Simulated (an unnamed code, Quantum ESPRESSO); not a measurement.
# Gate doping of 2H-WSTe, 1 layer, part 2 of 8

Wanted: induced charge and band edges of 2H-WSTe, 1 layer beside a charged plate.

Quantum ESPRESSO 7.5; plane-wave DFT, PBE, PseudoDojo norm-conserving pseudopotentials; geometry by the unnamed code with PAW datasets.

So far: Starting point; Geometry from the unnamed code.

## 3. Ground state: neutral sheet, no gate

The neutral sheet is the reference for densities and bands.

Level of this step: plane-wave DFT, PBE, PseudoDojo norm-conserving pseudopotentials (Quantum ESPRESSO 7.5).

g0.in

```
&control
  prefix = 'g0'
  outdir = './out'
  pseudo_dir = './pseudo'
  calculation = 'scf'
  tprnfor = .true.
  tefield = .true.
  dipfield = .true.
/
&system
  ibrav = 0
  nat = 3
  ntyp = 3
  ecutwfc = 68
  ecutrho = 272
  occupations = 'smearing'
  smearing = 'fd'
  degauss = 0.004
  edir = 3
  emaxpos = 0.213561
  eopreg = 0.01
  eamp = 0.0
  nbnd = 24
/
&electrons
  conv_thr = 1e-07
  mixing_beta = 0.4
  electron_maxstep = 120
  mixing_mode = 'local-TF'
/
ATOMIC_SPECIES
  Te  127.6000  Te.dojo-sr-pbe-0.4.1-standard.upf
  W   183.8400  W.dojo-sr-pbe-0.4.1-standard.upf
  S   32.0600  S.dojo-sr-pbe-0.4.1-standard.upf
CELL_PARAMETERS angstrom
  3.36667278969681 0.00000000000000 0.00000000000000
  -1.68333639484840 2.91562416210726 0.00000000000000
  0.00000000000000 0.00000000000000 25.71365019120000
ATOMIC_POSITIONS crystal
  Te  0.333333333333 0.666666666667 0.434353272952
  W   -0.000000000000 -0.000000000000 0.508690661139
  S   0.333333333333 0.666666666667 0.566262548509
K_POINTS automatic
  12 12 1 0 0 0
```

Started as:

```
> OMP_NUM_THREADS=1 mpirun -n 4 pw.x -nk 4 -in g0.in > g0.out
```

The program printed:

```text
Program PWSCF v.7.5 starts
[citation notice left out]

     Parallel version (MPI & OpenMP), running on       4 processor cores
     Number of MPI processes:                 4
     Threads/MPI process:                     1

     MPI processes distributed on     1 nodes
[...]
Current dimensions of program PWSCF are:
     Max number of different atomic species (ntypx) = 10
     Max number of k-points (npk) =  40000
     Max angular momentum in pseudopotentials (lmaxx) =  4
     Presently no symmetry can be used with electric field

     K-points division:     npool     =       4
     Subspace diagonalization in iterative solution of the eigenvalue problem:
     a serial algorithm will be used

     G-vector sticks info
     --------------------
     sticks:   dense  smooth     PW     G-vecs:    dense   smooth      PW
     Sum         757     757    241               128919   128919   22691

     Using Slab Decomposition

     bravais-lattice index     =            0
     lattice parameter (alat)  =       6.3621  a.u.
     unit-cell volume          =    1703.3064 (a.u.)^3
     number of atoms/cell      =            3
     number of atomic types    =            3
     number of electrons       =        36.00
     number of Kohn-Sham states=           24
     kinetic-energy cutoff     =      68.0000  Ry
     charge density cutoff     =     272.0000  Ry
     scf convergence threshold =      1.0E-07
     mixing beta               =       0.4000
     number of iterations used =            8  local-TF  mixing
     Exchange-correlation= PBE
                           (   1   4   3   4   0   0   0)

     celldm(1)=   6.362090  celldm(2)=   0.000000  celldm(3)=   0.000000
     celldm(4)=   0.000000  celldm(5)=   0.000000  celldm(6)=   0.000000

     crystal axes: (cart. coord. in units of alat)
               a(1) = (   1.000000   0.000000   0.000000 )
               a(2) = (  -0.500000   0.866025   0.000000 )
               a(3) = (   0.000000   0.000000   7.637704 )

     reciprocal axes: (cart. coord. in units 2 pi/alat)
               b(1) = (  1.000000  0.577350 -0.000000 )
               b(2) = (  0.000000  1.154701  0.000000 )
               b(3) = (  0.000000 -0.000000  0.130929 )

     PseudoPot. # 1 for Te read from file:
     ./pseudo/Te.dojo-sr-pbe-0.4.1-standard.upf
     Pseudo is Norm-conserving + core correction, Zval = 16.0
     Generated using ONCVPSP code by D. R. Hamann
     Using radial grid of 1294 points,  6 beta functions with:
                l(1) =   0
                l(2) =   0
                l(3) =   1
                l(4) =   1
                l(5) =   2
                l(6) =   2

     PseudoPot. # 2 for W  read from file:
     ./pseudo/W.dojo-sr-pbe-0.4.1-standard.upf
     Pseudo is Norm-conserving + core correction, Zval = 14.0
     Generated using ONCVPSP code by D. R. Hamann
     Using radial grid of 1396 points,  8 beta functions with:
                l(1) =   0
                l(2) =   0
                l(3) =   1
                l(4) =   1
                l(5) =   2
                l(6) =   2
                l(7) =   3
                l(8) =   3

     PseudoPot. # 3 for S  read from file:
     ./pseudo/S.dojo-sr-pbe-0.4.1-standard.upf
     Pseudo is Norm-conserving + core correction, Zval =  6.0
     Generated using ONCVPSP code by D. R. Hamann
     Using radial grid of 1146 points,  6 beta functions with:
                l(1) =   0
                l(2) =   0
                l(3) =   1
                l(4) =   1
                l(5) =   2
                l(6) =   2

     atomic species   valence    mass     pseudopotential
     Te               16.00   127.60000     Te( 1.00)
     W                14.00   183.84000     W ( 1.00)
     S                 6.00    32.06000     S ( 1.00)

     No symmetry found

   Cartesian axes

     site n.     atom                  positions (alat units)
         1        Te     tau(   1) = (  -0.0000000   0.5773503   3.3174617  )
         2        W      tau(   2) = (   0.0000000   0.0000000   3.8852287  )
         3        S      tau(   3) = (  -0.0000000   0.5773503   4.3249457  )

     number of k points=    74  Fermi-Dirac smearing, width (Ry)=  0.0040
                       cart. coord. in units 2pi/alat
        k(    1) = (   0.0000000   0.0000000   0.0000000), wk =   0.0138889
        k(    2) = (   0.0000000   0.0962250   0.0000000), wk =   0.0277778
        k(    3) = (   0.0000000   0.1924501   0.0000000), wk =   0.0277778
        k(    4) = (   0.0000000   0.2886751   0.0000000), wk =   0.0277778
        k(    5) = (   0.0000000   0.3849002   0.0000000), wk =   0.0277778
        k(    6) = (   0.0000000   0.4811252   0.0000000), wk =   0.0277778
        k(    7) = (   0.0000000  -0.5773503   0.0000000), wk =   0.0138889
        k(    8) = (   0.0833333   0.0481125   0.0000000), wk =   0.0277778
        k(    9) = (   0.0833333   0.1443376   0.0000000), wk =   0.0277778
        k(   10) = (   0.0833333   0.2405626   0.0000000), wk =   0.0277778
[...]
k(   74) = (  -0.5000000  -0.8660254   0.0000000), wk =   0.0138889

     Dense  grid:   128919 G-vectors     FFT dimensions: (  36,  36, 256)

     Initial potential from superposition of free atoms

     starting charge      35.9992, renormalised to      36.0000

     negative rho (up, down):  9.002E-05 0.000E+00

     Adding external electric field

     Computed dipole along edir(3) :
        Dipole                0.0002 Ry au,          0.0005 Debye
        Dipole field          0.0000 Ry au,

        Potential amp.       -0.0001 Ry
        Total length         48.1058 bohr

     Starting wfcs are   23 randomized atomic wfcs +    1 random wfcs

     Self-consistent Calculation

     iteration #  1     ecut=    68.00 Ry     beta= 0.40
     Davidson diagonalization with overlap
     ethr =  1.00E-02,  avg # of iterations =  4.8

     Threshold (ethr) on eigenvalues was too large:
     Diagonalizing with lowered threshold

     Davidson diagonalization with overlap
     ethr =  6.11E-04,  avg # of iterations =  1.5

     negative rho (up, down):  2.340E-08 0.000E+00

     Adding external electric field

     Computed dipole along edir(3) :
        Dipole               -0.0348 Ry au,         -0.0885 Debye
        Dipole field         -0.0003 Ry au,

[...]
total energy              =    -383.57531384 Ry
     estimated scf accuracy    <       0.00100384 Ry

     iteration #  8     ecut=    68.00 Ry     beta= 0.40
[...]
Dipole               -0.2792 Ry au,         -0.7097 Debye
[...]
total energy              =    -383.57518962 Ry
     estimated scf accuracy    <       0.00064225 Ry

     iteration #  9     ecut=    68.00 Ry     beta= 0.40
[...]
Dipole               -0.2379 Ry au,         -0.6046 Debye
[...]
total energy              =    -383.57511616 Ry
     estimated scf accuracy    <       0.00043388 Ry

     iteration # 10     ecut=    68.00 Ry     beta= 0.40
[...]
negative rho (up, down):  5.751E-04 0.000E+00

[...]
Dipole               -0.1739 Ry au,         -0.4420 Debye
[...]
total energy              =    -383.57498404 Ry
     estimated scf accuracy    <       0.00039701 Ry

     iteration # 11     ecut=    68.00 Ry     beta= 0.40
[...]
negative rho (up, down):  5.385E-04 0.000E+00

[...]
Dipole               -0.1710 Ry au,         -0.4346 Debye
[...]
total energy              =    -383.57500634 Ry
     estimated scf accuracy    <       0.00007458 Ry

     iteration # 12     ecut=    68.00 Ry     beta= 0.40
[...]
negative rho (up, down):  7.940E-04 0.000E+00

[...]
Dipole               -0.1490 Ry au,         -0.3788 Debye
[...]
total energy              =    -383.57501162 Ry
     estimated scf accuracy    <       0.00004770 Ry

     iteration # 13     ecut=    68.00 Ry     beta= 0.40
[...]
negative rho (up, down):  6.195E-04 0.000E+00

[...]
Dipole               -0.1448 Ry au,         -0.3681 Debye
[...]
total energy              =    -383.57501432 Ry
     estimated scf accuracy    <       0.00000635 Ry

     iteration # 14     ecut=    68.00 Ry     beta= 0.40
[...]
negative rho (up, down):  3.065E-04 0.000E+00

[...]
Dipole               -0.1426 Ry au,         -0.3625 Debye
[...]
total energy              =    -383.57501051 Ry
     estimated scf accuracy    <       0.00000393 Ry

     iteration # 15     ecut=    68.00 Ry     beta= 0.40
[...]
negative rho (up, down):  2.605E-04 0.000E+00

[...]
Dipole               -0.1423 Ry au,         -0.3616 Debye
[...]
total energy              =    -383.57501157 Ry
     estimated scf accuracy    <       0.00000083 Ry

     iteration # 16     ecut=    68.00 Ry     beta= 0.40
[...]
negative rho (up, down):  1.131E-04 0.000E+00

[...]
Dipole               -0.1415 Ry au,         -0.3596 Debye
[...]
total energy              =    -383.57501174 Ry
     estimated scf accuracy    <       0.00000026 Ry

     iteration # 17     ecut=    68.00 Ry     beta= 0.40
[...]
negative rho (up, down):  7.079E-05 0.000E+00

[...]
Dipole               -0.1417 Ry au,         -0.3603 Debye
[...]
total energy              =    -383.57501153 Ry
     estimated scf accuracy    <       0.00000018 Ry

     iteration # 18     ecut=    68.00 Ry     beta= 0.40
[...]
Dipole               -0.1423 Ry au,         -0.3618 Debye
[...]
End of self-consistent calculation

          k = 0.0000 0.0000 0.0000 ( 16201 PWs)   bands (ev):

   -75.0752 -39.3003 -39.2021 -39.2021 -37.8471 -37.8471 -37.7873 -37.7818
   -37.7818 -15.0182 -13.6566  -6.9535  -3.8309  -3.8309  -3.5911  -1.8580
    -1.8580  -0.8672   1.7335   1.7335   2.6750   2.6750   2.7425   4.0122

          k = 0.0000 0.0962 0.0000 ( 16201 PWs)   bands (ev):

   -75.0747 -39.2999 -39.2137 -39.2051 -37.8470 -37.8450 -37.7858 -37.7817
   -37.7816 -14.9197 -13.5916  -6.8344  -4.1759  -3.7894  -3.4688  -2.0585
    -1.9565  -0.9164   1.6163   1.8049   2.0607   2.5725   2.9610   4.3246

          k = 0.0000 0.1925 0.0000 ( 16183 PWs)   bands (ev):

   -75.0734 -39.2989 -39.2450 -39.2134 -37.8470 -37.8392 -37.7827 -37.7812
   -37.7803 -14.6433 -13.3961  -6.5034  -4.7498  -3.7258  -3.5843  -2.5261
    -2.1158  -1.1762   1.0777   1.7011   1.7096   2.6053   3.3384   4.8222

          k = 0.0000 0.2887 0.0000 ( 16132 PWs)   bands (ev):

   -75.0717 -39.3022 -39.2832 -39.2247 -37.8472 -37.8312 -37.7818 -37.7807
   -37.7746 -14.2528 -13.0650  -6.1031  -5.3151  -4.2467  -3.7742  -2.8881
    -2.1054  -1.6363   0.6382   1.3943   1.9827   2.8717   3.8839   5.2706

          k = 0.0000 0.3849 0.0000 ( 16110 PWs)   bands (ev):

   -75.0699 -39.3353 -39.2912 -39.2359 -37.8477 -37.8232 -37.7812 -37.7803
   -37.7682 -13.8607 -12.6000  -6.3114  -5.4529  -5.0410  -3.9370  -3.0534
    -1.9619  -1.9259   0.6769   1.1909   2.3495   3.0831   4.3615   4.8741

          k = 0.0000 0.4811 0.0000 ( 16128 PWs)   bands (ev):

   -75.0686 -39.3659 -39.2906 -39.2441 -37.8482 -37.8173 -37.7806 -37.7800
   -37.7634 -13.5835 -12.0969  -6.9935  -5.8873  -4.9940  -4.0885  -3.0916
    -1.9523  -1.7606   0.9479   1.1716   2.4234   3.1792   3.6581   5.1590

[...]
the Fermi energy is    -0.2716 ev

!    total energy              =    -383.57501144 Ry
     estimated scf accuracy    <       0.00000003 Ry
     smearing contrib. (-TS)   =      -0.00000010 Ry
     internal energy E=F+TS    =    -383.57501134 Ry

     The total energy is F=E-TS. E is the sum of the following terms:
     one-electron contribution =   -2610.63068523 Ry
     hartree contribution      =    1303.21787432 Ry
     xc contribution           =     -88.79807114 Ry
     ewald contribution        =    1012.63572126 Ry
     electric field correction =       0.00014945 Ry

     convergence has been achieved in  18 iterations

     Forces acting on atoms (cartesian axes, Ry/au):

     atom    1 type  1   force =    -0.00000014    0.00000006   -0.00286970
     atom    2 type  2   force =     0.00000009   -0.00000005    0.00276077
     atom    3 type  3   force =     0.00000005   -0.00000001    0.00010893

     Total force =     0.003984     Total SCF correction =     0.000493
     SCF correction compared to forces is large: reduce conv_thr to get better values

[...]
=------------------------------------------------------------------------------=
   JOB DONE.
=------------------------------------------------------------------------------=
[key lines of the parts left out:]
Dipole field         -0.0011 Ry au,
```

Hardware: 4 MPI ranks of Arm Neoverse V1, shared host.

This step gave:

- free energy: -5218.8039 eV
- Fermi energy: -0.2716 eV
- dipole along the normal: -0.07532 e·Å
- valence top, on the run's zero: -0.8672 eV
- conduction bottom, on the run's zero: 0.3451 eV
- gap by band count: 1.212 eV

The run needed 18 iterations to bring the estimated error under 1e-07 Ry.

## 4. Density by pp.x

plot_num = 0 writes the valence density.

g0.rho.in

```
&inputpp
  prefix = 'g0'
  outdir = './out'
  filplot = 'g0.rho.dat'
  plot_num = 0
/
```

Started as:

```
> OMP_NUM_THREADS=1 mpirun -n 4 pp.x -in g0.rho.in > g0.rho.out
```

The program printed:

```text
[banner, memory and clock lines left out]
Program POST-PROC v.7.5 starts

          URL

     ./out/g0.save/

     IMPORTANT: XC functional enforced from input :
     Exchange-correlation= PBE
                           (   1   4   3   4   0   0   0)
     Any further DFT definition will be discarded
     Please, verify this is what you really want

     Adding external electric field

     Computed dipole along edir(3) :
        Dipole               -0.1423 Ry au,         -0.3618 Debye
        Dipole field         -0.0011 Ry au,

        Potential amp.        0.1010 Ry
        Total length         48.1058 bohr

     Calling punch_plot, plot_num =   0
     Writing data to file  g0.rho.dat
     Message from routine chdens:
     namelist plot not found or invalid, exiting
```

This step gave:

- electrons by integration: 36.00 e

Mean over planes. The valence density, planar mean by z:

```
z (Å)  valence density, planar mean (e/Å³)
    7                               2.5e-5
    8                               4.2e-4
    9                              0.00719
   10                                0.112
   11                                 1.30
   12                                0.392
   13                                 1.06
   14                                0.493
   15                                0.335
   16                               0.0276
   17                              0.00117
   18                               5.9e-5
```

Valence density in the ca plane at fractional y = 0.667, with atoms of Te and S within 0.2 Å of it. It is the smooth field of the valence electrons, not physical close to the nuclei.

Values in units of 1e0 e/Å³, 5 rows by 16 columns, each cell a mean:
```
0.0 0.0 0.0 0.0 0.0 0.0 0.1 0.2 0.3 0.5 0.2 0.1 0.0 0.0 0.0 0.0
0.0 0.0 0.0 0.0 0.0 0.0 0.2 0.5 0.3 0.4 0.4 0.2 0.0 0.0 0.0 0.0
0.0 0.0 0.0 0.0 0.0 0.1 1.7 4.9 0.5 0.4 0.9 0.6 0.0 0.0 0.0 0.0
0.0 0.0 0.0 0.0 0.0 0.1 2.5 6.1 0.5 0.4 0.8 0.7 0.0 0.0 0.0 0.0
0.0 0.0 0.0 0.0 0.0 0.0 0.4 1.2 0.4 0.4 0.7 0.3 0.0 0.0 0.0 0.0
```
Columns run along c (16.0 Å, from fractional 0.16 to 0.78 of the cell), rows up along a (3.4 Å). Atoms in or near the plane, at fractional coordinates: Te at (0.43, 0.33), S at (0.57, 0.33).

## 5. Electrostatic potential

The neutral sheet's potential is written as the reference.

g0.pot.in

```
&inputpp
  prefix = 'g0'
  outdir = './out'
  filplot = 'g0.pot.dat'
  plot_num = 11
/
```

Started as:

```
> OMP_NUM_THREADS=1 mpirun -n 4 pp.x -in g0.pot.in > g0.pot.out
```

(Continued in part 3 of 8.)

[Logs are printed without paths, hosts, clocks, repeated set-up lines and the standing remarks that a program may print on its own settings, such as how far it seeks lower states.]

[Hosts, paths, dates, database ids (printed as entryN), source tags and the programs' standing remarks are cut or masked in the printed files.]

[Maps of the electrostatic potential energy from the unnamed code leave out the sawtooth potential of an applied field or a dipole correction, so their vacuum need not be flat; planar profiles and work functions include it.]
